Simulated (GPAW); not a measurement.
# S K ELNES/XANES of LaS (Fm-3m) from DFT, part 2 of 3

Aim: the near-edge shape at the S K edge of LaS (Fm-3m), and what the core hole does to it.

GPAW 26.7.0; X-ray absorption from dipole matrix elements to empty bands, plane-wave PAW LDA.

So far. Step 2 (Ground state of the crystal): The mesh shows no gap, so the system is treated as a metal and the core electron is put at the Fermi level (neutral cell). Step 3 (Spectrum without a core hole, S atom 2): Main maxima below 24 eV (height): 0.5 eV (0.46), 3.1 eV (2.17), 6.9 eV (1.99), 12.6 eV (0.89) and 15.7 eV (0.89). A K edge sees empty p states on the absorber.

## (5) Spectrum with XCH, S atom 2

The holes are 7.2 Å apart. In GPAW the data set carries the hole's charge, so charge=0 means a charged cell and charge=-1 a neutral one. The excited electron is kept in the cell, where it fills the lowest empty states and screens the hole. After the field has converged, empty bands are computed with the density fixed and the dipole matrix elements are summed.

The input, xas.py:

```python
import numpy as np
from ase import Atoms
from ase.parallel import parprint, paropen
from gpaw import GPAW, PW, FermiDirac, Mixer, MixerDif, setup_paths
from gpaw.test import gen
setup_paths.insert(0, '.')
gen('S', name='fch1s', xcname='LDA', corehole=(1, 0, 1), write_xml=True)
from gpaw.mpi import world
world.barrier()

atoms = Atoms('La6S6',
    cell=[[5.854, -2.927, 2.927],
     [2.927, 2.927, 5.854],
     [-2.927, -5.854, 2.927]],
    scaled_positions=[[0, 0, 0],
     [0.33333333, 0.33333333, 0],
     [0.16666667, 0.16666667, 0.5],
     [0.66666667, 0.66666667, 0],
     [0.5, 0.5, 0.5],
     [0.83333333, 0.83333333, 0.5],
     [0.08333333, 0.58333333, 0.75],
     [0.41666667, 0.91666667, 0.75],
     [0.25, 0.75, 0.25],
     [0.75, 0.25, 0.75],
     [0.58333333, 0.08333333, 0.25],
     [0.91666667, 0.41666667, 0.25]],
    pbc=True)
atoms.calc = calc = GPAW(legacy_gpaw=True, mode=PW(430), xc='LDA', setups={6: 'fch1s'},
    kpts={'size': (3, 3, 3), 'gamma': True}, occupations=FermiDirac(0.1),
    charge=-1, mixer=Mixer(0.1, 5, 50), maxiter=150,
    convergence={'density': 0.0001}, txt='scf.txt')
energy = atoms.get_potential_energy() + calc.get_reference_energy()
ef = calc.get_fermi_level()
out = dict(energy=energy, fermi=ef, forces=atoms.get_forces().tolist())
parprint(f'all-electron energy {energy:.4f} eV, Fermi level {ef:.4f} eV')
ev = np.array([[calc.get_eigenvalues(k, s) for k in range(len(calc.get_ibz_k_points()))] for s in range(calc.get_number_of_spins())])
out['homo'], out['lumo'], out['counts'] = ev[ev < ef].max(), ev[ev > ef].min(), sorted(set((ev < ef).sum((0, 2)).tolist()))
out['filled'] = (ev[:, 0] < ef).sum(1).tolist()

from ase.units import Ha
from gpaw.xas import dipole_matrix_elements
nb = int(calc.get_number_of_electrons() / 2) + 211
top, nb = nb, nb + 8 + nb // 12
nscf = calc.fixed_density(kpts={'size': (4, 4, 3), 'gamma': True}, nbands=nb,
    convergence={'bands': top, 'eigenstates': 1e-5}, maxiter=60, txt='nscf.txt')
cell = atoms.cell.array
ops = [cell.T @ U.T @ np.linalg.inv(cell.T) for U in nscf.wfs.kd.symmetry.op_scc]
E = np.arange(-6, 34, 0.1)
fwhm = np.interp(E, [4, 25], [0.9, 3.5])
Y, X, zero, highest = 0, 0, 1e9, 1e9
for spin in range(nscf.get_number_of_spins()):
    wfs = nscf.wfs
    A = dipole_matrix_elements(wfs.setups[6])
    eps = np.zeros((wfs.kd.nibzkpts, nb))
    d = np.zeros((3, A.shape[1], wfs.kd.nibzkpts, nb), complex)
    for kpt in wfs.kpt_u:
        if kpt.s == spin and 6 in kpt.P_ani:
            eps[kpt.k] = kpt.eps_n * Ha
            d[:, :, kpt.k] = (kpt.weight * wfs.nspins / 2) ** 0.5 * np.inner(A, kpt.P_ani[6])
    world.sum(eps)
    world.sum(d)
    T = np.einsum('amkn,bmkn->abkn', d, d.conj()).real
    T = sum(np.einsum('ai,ijkn,bj->abkn', R, T, R) for R in ops) / len(ops)
    empty = eps > ef
    zero, highest = min(zero, eps[empty].min()), min(highest, eps[:, top - 1].min())
    lines = [(eps, T, empty)] if spin == 0 else lines + [(eps, T, empty)]
for eps, T, empty in lines:
    f = np.einsum('aakn->akn', T).reshape(3, -1)
    x = eps.ravel() - zero
    w = np.interp(x, E, fwhm) / 2.35482
    g = np.exp(-0.5 * ((E[:, None] - x) / w) ** 2) / (w * (2 * np.pi) ** 0.5)
    Y = Y + (f * empty.ravel()) @ g.T
    X = X + (f * ~empty.ravel()) @ g.T
out.update(E=E.round(2).tolist(), xas=Y.tolist(), xes=X.tolist(), zero=zero, valid=highest - zero, nk=len(eps), nb=nb)
for i in range(0, len(E), 10):
    parprint(f'{E[i]:7.2f}', *(f'{v:10.3e}' for v in Y[:, i]))
import json
with paropen('out.json', 'w') as f:
    json.dump(out, f)
```

Run with:

```console
$ OMP_NUM_THREADS=1 mpirun -n 4 gpaw python xas.py
```

Numbers of over 12 decimals in the logs are rounded to 6 here.

Output:

```text
Input parameters:
  charge: -1
  convergence: {density: 0.0001}
  kpts: {gamma: True,
         size: (3, 3, 3)}
  maxiter: 150
  mixer: {backend: pulay,
          beta: 0.1,
          method: separate,
          nmaxold: 5,
          weight: 50}
  mode: {ecut: 430.0,
         name: pw}
  occupations: {fixmagmom: False,
                name: fermi-dirac,
                width: 0.1}
  setups: {6: fch1s}

Initialize ...

[... PAW data sets ...]

Reference energy: -1448094.211260  # eV

Spin-paired calculation

[... convergence settings ...]
Symmetries present (total): 1
  [... symmetry matrices ...]

27 k-points: 3 x 3 x 3 Monkhorst-Pack grid
14 k-points in the irreducible part of the Brillouin zone
       k-points in crystal coordinates                weights
   0:     0.00000000    0.00000000    0.00000000          1/27
   1:     0.00000000    0.00000000    0.33333333          2/27
   2:     0.00000000    0.33333333   -0.33333333          2/27
   3:     0.00000000    0.33333333    0.00000000          2/27
   4:     0.00000000    0.33333333    0.33333333          2/27
   5:     0.33333333   -0.33333333   -0.33333333          2/27
   6:     0.33333333   -0.33333333    0.00000000          2/27
   7:     0.33333333   -0.33333333    0.33333333          2/27
   8:     0.33333333    0.00000000   -0.33333333          2/27
   9:     0.33333333    0.00000000    0.00000000          2/27
          ...
  13:     0.33333333    0.33333333    0.33333333          2/27

Wave functions: Plane wave expansion
  Cutoff energy: 430.000 eV
  Number of coefficients (min, max): 6043, 6108
  Pulay-stress correction: 0.000000 eV/Ang^3 (de/decut=0.000000)
  Using FFTW library
  Wavefunction extrapolation:
    Improved wavefunction reuse through dual PAW basis

Occupation numbers: Fermi-Dirac:
  width: 0.1000  # eV

Eigensolver
   Davidson(niter=2)

Densities:
  Coarse grid: 35*35*35 grid
  Fine grid: 70*70*70 grid
  Total Charge: 0.000000

Density mixing:
  Method: separate
  Backend: pulay
  Linear mixing parameter: 0.1
  old densities: 5
  Width of damping distribution: 1.1
  Damping of long wavelength oscillations: 50

[... Hamiltonian set-up ...]
Number of atoms: 12
Number of atomic orbitals: 144
Number of bands in calculation: 66
Number of valence electrons: 103
Bands to converge: occupied

... initialized

Initializing position-dependent things.

Density initialized from atomic densities
Creating initial wave functions:
  66 bands from LCAO basis set

                S      La
                  S      La

         S      La     S

              S   La

         La     S

           La

Atomic positions and initial magnetic moments

Positions:
   0 La     0.000000    0.000000    0.000000    ( 0.0000,  0.0000,  0.0000)
   1 La     2.927000   -0.000000    2.927000    ( 0.0000,  0.0000,  0.0000)
   2 La     0.000000   -2.927000    2.927000    ( 0.0000,  0.0000,  0.0000)
   3 La     5.854000   -0.000000    5.854000    ( 0.0000,  0.0000,  0.0000)
   4 La     2.927000   -2.927000    5.854000    ( 0.0000,  0.0000,  0.0000)
   5 La     5.854000   -2.927000    8.781000    ( 0.0000,  0.0000,  0.0000)
   6 S     -0.000000   -2.927000    5.854000    ( 0.0000,  0.0000,  0.0000)
   7 S      2.927000   -2.927000    8.781000    ( 0.0000,  0.0000,  0.0000)
   8 S      2.927000    0.000000    5.854000    ( 0.0000,  0.0000,  0.0000)
   9 S      2.927000   -5.854000    5.854000    ( 0.0000,  0.0000,  0.0000)
  10 S      2.927000   -2.927000    2.927000    ( 0.0000,  0.0000,  0.0000)
  11 S      5.854000   -2.927000    5.854000    ( 0.0000,  0.0000,  0.0000)

Unit cell:
           periodic     x           y           z      points  spacing
  1. axis:    yes    5.854000   -2.927000    2.927000    35     0.1696
  2. axis:    yes    2.927000    2.927000    5.854000    35     0.1696
  3. axis:    yes   -2.927000   -5.854000    2.927000    35     0.1931

  Lengths:   7.169656   7.169656   7.169656
  Angles:   99.594068  80.405932  60.000000

Effective grid spacing dv^(1/3) = 0.1915

iter:   1  -101.155206
iter:   2  -100.362416   +0.20  -1.15
iter:   3   -99.174363   +0.38  -1.19
iter:   4   -98.283731   -0.53  -1.42
iter:   5   -99.836376   -0.12  -1.51
iter:   6   -98.398464   -0.29  -1.41
iter:   7   -98.472839   -0.88  -1.96
iter:   8   -98.309581   -1.07  -1.93
iter:   9   -98.314231   -1.78  -2.53
iter:  10   -98.314198c  -2.12  -2.62
iter:  11   -98.314964c  -2.48  -2.68
iter:  12   -98.315147c  -2.69  -2.72
iter:  13   -98.315234c  -2.76  -2.79
iter:  14   -98.315440c  -3.11  -3.03
iter:  15   -98.315378c  -3.31  -3.19
iter:  16   -98.315341c  -3.64  -3.27
iter:  17   -98.315356c  -3.75  -3.49
iter:  18   -98.315387c  -4.01  -3.60
iter:  19   -98.315397c  -4.19  -3.75
iter:  20   -98.315320c  -4.25  -3.90
iter:  21   -98.315336c  -4.55  -4.06c
iter:  22   -98.315356c  -4.71  -4.18c
iter:  23   -98.315339c  -4.88  -4.25c
iter:  24   -98.315353c  -5.01  -4.41c
iter:  25   -98.315355c  -5.17  -4.53c
iter:  26   -98.315354c  -5.35  -4.58c
iter:  27   -98.315367c  -5.48  -4.64c
[...]
iter:  44   -98.315366c  -7.15  -4.94c
iter:  45   -98.315372c  -7.13  -5.07c
iter:  46   -98.315368c  -7.26  -5.25c
iter:  47   -98.315371c  -7.52c -5.13c

Converged after 47 iterations.

Dipole moment: (-0.501609, 0.059251, -0.043396) |e|*Ang

Energy contributions relative to reference atoms: (reference = -1448094.211260)

Kinetic:       +122.198174
Potential:     -108.544118
External:        +0.000000
XC:            -107.703784
Entropy (-ST):   -0.219909
Local:           -4.155687
SIC:             +0.000000
--------------------------
Free energy:    -98.425325
Extrapolated:   -98.315371

Showing only first 2 kpts
 Kpt  Band  Eigenvalues  Occupancy
  0    49     10.37760    0.63765
  0    50     10.38153    0.62073
  0    51     10.42977    0.43481
  0    52     10.50148    0.23885

  1    49     10.42322    0.45750
  1    50     10.46249    0.33371
  1    51     10.70543    0.03467
[...]
Fermi level: 10.30168

No gap
No difference between direct/indirect transitions

Forces in eV/Ang:
  0 La    0.00025    0.00746    0.35904
  1 La    0.02083   -0.33784   -0.02084
  2 La   -0.00025   -0.00744   -0.35905
  3 La   -0.35906    0.00744   -0.00026
  4 La    0.35903   -0.00746    0.00024
  5 La   -0.02082    0.33785    0.02083
  6 S    -0.00004   -0.00006    0.00005
  7 S     0.00626   -0.00001    0.00628
  8 S     0.07470    0.00000    0.07468
  9 S    -0.00627   -0.00001   -0.00625
 10 S     0.00000    0.00001   -0.00000
 11 S    -0.07468    0.00000   -0.07471
Scalar-relativistic atomic LDA calculation for S (Sulfur, Z=16)
Core hole in 1s state (1s occupation: 1.0)
450 radial gridpoints.
|------------------------------------------------|
|------------------------------------------------|
[... the atom generator's iteration count ...]

Energy contributions:
-------------------------
Kinetic:     +307.027779
XC:           -20.036781
Potential:   -593.463960
-------------------------
Total:       -306.472962

state      eigenvalue         ekin         rmax
-----------------------------------------------
1s^1.0 :   -94.587655   125.271961        0.063
2s^2.0 :    -9.346963    20.537295        0.374
2p^6.0 :    -7.528664    20.376522        0.303
3s^2.0 :    -1.141348     3.532854        1.290
3p^4.0 :    -0.722112     2.839097        1.384
-----------------------------------------------
(units: Bohr and Hartree)

Generating PAW setup
Kinetic energy of the core from tauc = 289.375410
Cutoffs:
rc(s)=1.840
rc(p)=1.850
rc(d)=1.700
rc(vbar)=1.720
rc(comp)=1.430
rc(nct)=1.850

Kinetic energy of the core states: 288.605682
Charge: 1.0
Core electrons: 9.0
Valence electrons: 6.0
Pseudo-core charge: 0.024693
Shape function alpha=4.890
Pseudo-electron charge 6.344591
state    eigenvalue         norm
--------------------------------
3s(2) :    -1.141348     1.235204
*s    :    -0.141348
3p(4) :    -0.722112     0.962372
*p    :     0.277888
*d    :     0.000000
--------------------------------

Diagonalizing with gridspacing h=0.050

state   all-electron     PAW
-------------------------------
3s:      -1.141348    -1.142157
3p:      -0.722112    -0.722797
*d:                   -0.153507
*f:                   -0.016109
-------------------------------
all-electron energy -1448192.5266 eV, Fermi level 10.3017 eV
[...]
31.00  1.899e-06  1.896e-06  1.901e-06
  32.00  1.866e-06  1.894e-06  1.871e-06
  33.00  1.733e-06  1.764e-06  1.741e-06
```

It took 9.7 min on 4 MPI ranks of Intel Xeon Platinum 8559C (Emerald Rapids), shared host; peak memory 0.73 GiB; 39 min of CPU time.

The S K spectrum, S atom 2, excited-electron core hole (neutral cell) (energy from the lowest empty level; intensity scaled to a mean of 1 over the first 20 eV):

| E (eV) | intensity |
| --- | --- |
| -2.0 | 0.00 |
| -1.4 | 0.00 |
| -0.8 | 0.01 |
| -0.2 | 0.13 |
| 0.4 | 0.42 |
| 1.0 | 0.58 |
| 1.6 | 1.02 |
| 2.2 | 2.32 |
| 2.8 | 2.38 |
| 3.4 | 1.55 |
| 4.0 | 1.22 |
| 4.6 | 0.92 |
| 5.2 | 1.03 |
| 5.8 | 1.54 |
| 6.4 | 1.75 |
| 7.0 | 1.42 |
| 7.6 | 1.16 |
| 8.2 | 0.89 |
| 8.8 | 0.72 |
| 9.4 | 0.66 |
| 10.0 | 0.60 |
| 10.6 | 0.59 |
| 11.2 | 0.69 |
| 11.8 | 0.80 |
| 12.4 | 0.83 |
| 13.0 | 0.82 |
| 13.6 | 0.80 |
| 14.2 | 0.79 |
| 14.8 | 0.81 |
| 15.4 | 0.85 |
| 16.0 | 0.88 |
| 16.6 | 0.86 |
| 17.2 | 0.84 |
| 17.8 | 0.82 |
| 18.4 | 0.81 |
| 19.0 | 0.83 |
| 19.6 | 0.87 |
| 20.2 | 0.91 |
| 20.8 | 0.96 |
| 21.4 | 1.02 |
| 22.0 | 1.10 |
| 22.6 | 1.21 |
| 23.2 | 1.31 |
| 23.8 | 1.39 |
| 24.4 | 1.42 |
| 25.0 | 1.39 |
| 25.6 | 1.30 |
| 26.2 | 1.18 |
| 26.8 | 1.05 |
| 27.4 | 0.94 |
| 28.0 | 0.86 |

Main maxima below 24 eV (height): 2.5 eV (2.65), 6.3 eV (1.77) and 16.1 eV (0.88). 

The total-energy difference is 2474.26 eV. One term is added: -16.82 eV, since the hole is spin-paired here and a spin-polarised one costs that much less in the free atom (computed apart). The photon energy is then 2457.44 eV. The functional leaves an error in such absolute values: in the free atom LDA prices this hole 9.1 eV below PBE (computed apart), and PBE is itself good to a few eV.

## (6) Reference energy of the supercell

The cell and mesh change for the next run, so it gets a reference energy of its own.

The input, scf.py:

```python
import numpy as np
from ase import Atoms
from ase.parallel import parprint, paropen
from gpaw import GPAW, PW, FermiDirac, Mixer, MixerDif, setup_paths
from gpaw.test import gen
setup_paths.insert(0, '.')
gen('S', name='nch1s', xcname='LDA', corehole=(1, 0, 0), write_xml=True)
from gpaw.mpi import world
world.barrier()

atoms = Atoms('La3S3',
    cell=[[0, -2.927, -2.927],
     [0, -2.927, 2.927],
     [-8.781, 0, 2.927]],
    scaled_positions=[[0, 0, 0],
     [0.66666667, 0.33333333, 0.33333333],
     [0.33333333, 0.66666667, 0.66666667],
     [0.83333333, 0.16666667, 0.66666667],
     [0.5, 0.5, 0],
     [0.16666667, 0.83333333, 0.33333333]],
    pbc=True)
atoms.calc = calc = GPAW(legacy_gpaw=True, mode=PW(430), xc='LDA', setups={3: 'nch1s'},
    kpts={'size': (4, 4, 4), 'gamma': True}, occupations=FermiDirac(0.1),
    charge=0, mixer=Mixer(0.1, 5, 50), maxiter=150,
    convergence={'density': 0.0001}, txt='scf.txt')
energy = atoms.get_potential_energy() + calc.get_reference_energy()
ef = calc.get_fermi_level()
out = dict(energy=energy, fermi=ef, forces=atoms.get_forces().tolist())
parprint(f'all-electron energy {energy:.4f} eV, Fermi level {ef:.4f} eV')
ev = np.array([[calc.get_eigenvalues(k, s) for k in range(len(calc.get_ibz_k_points()))] for s in range(calc.get_number_of_spins())])
out['homo'], out['lumo'], out['counts'] = ev[ev < ef].max(), ev[ev > ef].min(), sorted(set((ev < ef).sum((0, 2)).tolist()))
out['filled'] = (ev[:, 0] < ef).sum(1).tolist()
import json
with paropen('out.json', 'w') as f:
    json.dump(out, f)
```

Run with:

```console
$ OMP_NUM_THREADS=1 mpirun -n 4 gpaw python scf.py
```

Output:

```text
Input parameters:
  convergence: {density: 0.0001}
  kpts: {gamma: True,
         size: (4, 4, 4)}
  maxiter: 150
  mixer: {backend: pulay,
          beta: 0.1,
          method: separate,
          nmaxold: 5,
          weight: 50}
  mode: {ecut: 430.0,
         name: pw}
  occupations: {fixmagmom: False,
                name: fermi-dirac,
                width: 0.1}
  setups: {3: nch1s}

Initialize ...

[...]
<dir> UserWarning: Initial realspace grid (20,20,45) inconsistent with symmetries.
  warnings.warn(
<dir> UserWarning: Using symmetrized grid: (45,45,45).

  warnings.warn('Using symmetrized grid: ({},{},{}).\n'.format(*N_c))
<dir> UserWarning: Initial realspace grid (20,20,45) inconsistent with symmetries.
  warnings.warn(
<dir> UserWarning: Using symmetrized grid: (45,45,45).

  warnings.warn('Using symmetrized grid: ({},{},{}).\n'.format(*N_c))
all-electron energy -725333.4047 eV, Fermi level 10.1898 eV
[key lines of the parts left out:]
Converged after 42 iterations.
Dipole moment: (0.000000, 0.000000, -0.000000) |e|*Ang
Free energy:    -43.829485
Fermi level: 10.18984
```

Wall time 89 s (4 MPI ranks); peak memory 0.37 GiB; 5.9 min of CPU time.

## (7) Spectrum with XCH, S atom 2

A smaller cell brings the holes closer; here they are 4.1 Å apart.

Changed against the first core-hole run: supercell atoms from 12 to 6; the field's mesh follows (3×3×3 to 4×4×4).

xas.py, as its differences from that of step 5:

```diff
@@ -10,21 +10,15 @@
 
-atoms = Atoms('La6S6',
-    cell=[[5.854, -2.927, 2.927],
-     [2.927, 2.927, 5.854],
-     [-2.927, -5.854, 2.927]],
+atoms = Atoms('La3S3',
+    cell=[[0, -2.927, -2.927],
+     [0, -2.927, 2.927],
+     [-8.781, 0, 2.927]],
     scaled_positions=[[0, 0, 0],
-     [0.33333333, 0.33333333, 0],
-     [0.16666667, 0.16666667, 0.5],
-     [0.66666667, 0.66666667, 0],
-     [0.5, 0.5, 0.5],
-     [0.83333333, 0.83333333, 0.5],
-     [0.08333333, 0.58333333, 0.75],
-     [0.41666667, 0.91666667, 0.75],
-     [0.25, 0.75, 0.25],
-     [0.75, 0.25, 0.75],
-     [0.58333333, 0.08333333, 0.25],
-     [0.91666667, 0.41666667, 0.25]],
+     [0.66666667, 0.33333333, 0.33333333],
+     [0.33333333, 0.66666667, 0.66666667],
+     [0.83333333, 0.16666667, 0.66666667],
+     [0.5, 0.5, 0],
+     [0.16666667, 0.83333333, 0.33333333]],
     pbc=True)
-atoms.calc = calc = GPAW(legacy_gpaw=True, mode=PW(430), xc='LDA', setups={6: 'fch1s'},
-    kpts={'size': (3, 3, 3), 'gamma': True}, occupations=FermiDirac(0.1),
+atoms.calc = calc = GPAW(legacy_gpaw=True, mode=PW(430), xc='LDA', setups={3: 'fch1s'},
+    kpts={'size': (4, 4, 4), 'gamma': True}, occupations=FermiDirac(0.1),
     charge=-1, mixer=Mixer(0.1, 5, 50), maxiter=150,
@@ -41,5 +35,5 @@
 from gpaw.xas import dipole_matrix_elements
-nb = int(calc.get_number_of_electrons() / 2) + 211
+nb = int(calc.get_number_of_electrons() / 2) + 107
 top, nb = nb, nb + 8 + nb // 12
-nscf = calc.fixed_density(kpts={'size': (4, 4, 3), 'gamma': True}, nbands=nb,
+nscf = calc.fixed_density(kpts={'size': (5, 5, 5), 'gamma': True}, nbands=nb,
     convergence={'bands': top, 'eigenstates': 1e-5}, maxiter=60, txt='nscf.txt')
@@ -52,3 +46,3 @@
     wfs = nscf.wfs
-    A = dipole_matrix_elements(wfs.setups[6])
+    A = dipole_matrix_elements(wfs.setups[3])
     eps = np.zeros((wfs.kd.nibzkpts, nb))
@@ -56,5 +50,5 @@
     for kpt in wfs.kpt_u:
-        if kpt.s == spin and 6 in kpt.P_ani:
+        if kpt.s == spin and 3 in kpt.P_ani:
             eps[kpt.k] = kpt.eps_n * Ha
-            d[:, :, kpt.k] = (kpt.weight * wfs.nspins / 2) ** 0.5 * np.inner(A, kpt.P_ani[6])
+            d[:, :, kpt.k] = (kpt.weight * wfs.nspins / 2) ** 0.5 * np.inner(A, kpt.P_ani[3])
     world.sum(eps)
```

Run with:

```console
$ OMP_NUM_THREADS=1 mpirun -n 4 gpaw python xas.py
```

Output:

```text
Input parameters:
  charge: -1
  convergence: {density: 0.0001}
  kpts: {gamma: True,
         size: (4, 4, 4)}
  maxiter: 150
  mixer: {backend: pulay,
          beta: 0.1,
          method: separate,
          nmaxold: 5,
          weight: 50}
  mode: {ecut: 430.0,
         name: pw}
  occupations: {fixmagmom: False,
                name: fermi-dirac,
                width: 0.1}
  setups: {3: fch1s}

Initialize ...

[...]
warnings.warn('Using symmetrized grid: ({},{},{}).\n'.format(*N_c))
<dir> UserWarning: Initial realspace grid (20,20,45) inconsistent with symmetries.
  warnings.warn(
<dir> UserWarning: Using symmetrized grid: (45,45,45).

  warnings.warn('Using symmetrized grid: ({},{},{}).\n'.format(*N_c))
all-electron energy -722858.9979 eV, Fermi level 10.4848 eV
[...]
32.00  2.023e-06  2.152e-06  2.152e-06
  33.00  1.978e-06  2.078e-06  2.078e-06
[key lines of the parts left out:]
Converged after 70 iterations.
Dipole moment: (-0.054640, -0.000000, -0.084790) |e|*Ang
Free energy:    -54.481868
Fermi level: 10.48481
```

Wall time 3.8 min (4 MPI ranks); peak memory 0.5 GiB; 15 min of CPU time.

These settings depart from the first run's and aren't meant as converged.

The scaled spectrum changes by 17 % r.m.s. The highest intensity below 16 eV goes from 2.5 eV (2.65) to 2.3 eV (2.39).

| E (eV) | first run | this run |
| --- | --- | --- |
| -2.0 | 0.00 | 0.00 |
| -0.5 | 0.04 | 0.05 |
| 1.0 | 0.58 | 0.82 |
| 2.5 | 2.65 | 2.30 |
| 4.0 | 1.22 | 1.27 |
| 5.5 | 1.26 | 1.44 |
| 7.0 | 1.42 | 1.14 |
| 8.5 | 0.79 | 0.63 |
| 10.0 | 0.60 | 0.69 |
| 11.5 | 0.75 | 0.83 |
| 13.0 | 0.82 | 0.86 |
| 14.5 | 0.79 | 0.74 |
| 16.0 | 0.88 | 0.85 |
| 17.5 | 0.83 | 0.82 |
| 19.0 | 0.83 | 0.85 |
| 20.5 | 0.93 | 0.93 |
| 22.0 | 1.10 | 1.12 |
| 23.5 | 1.36 | 1.35 |
| 25.0 | 1.39 | 1.33 |
| 26.5 | 1.11 | 1.04 |

(Part 2 of 3 ends here.)

[Banner, clock and machine lines of the logs are left out without a mark of their own.]

[Logs are printed without paths, hosts, clocks, repeated set-up lines and the standing remarks that a program may print on its own settings, such as how far it seeks lower states.]

[Hosts, paths, dates, database ids (printed as entryN), source tags and the programs' standing remarks are cut or masked in the printed files.]

[Lists of maxima count a maximum above −3 eV only where it reaches 4 % of the highest in the window and stands out from its surroundings by 2 % of it (1.5 % where it reaches 55 %); shoulders and weaker maxima are passed over, and of the rest the first, up to two pre-edge ones and the few strongest are named.]
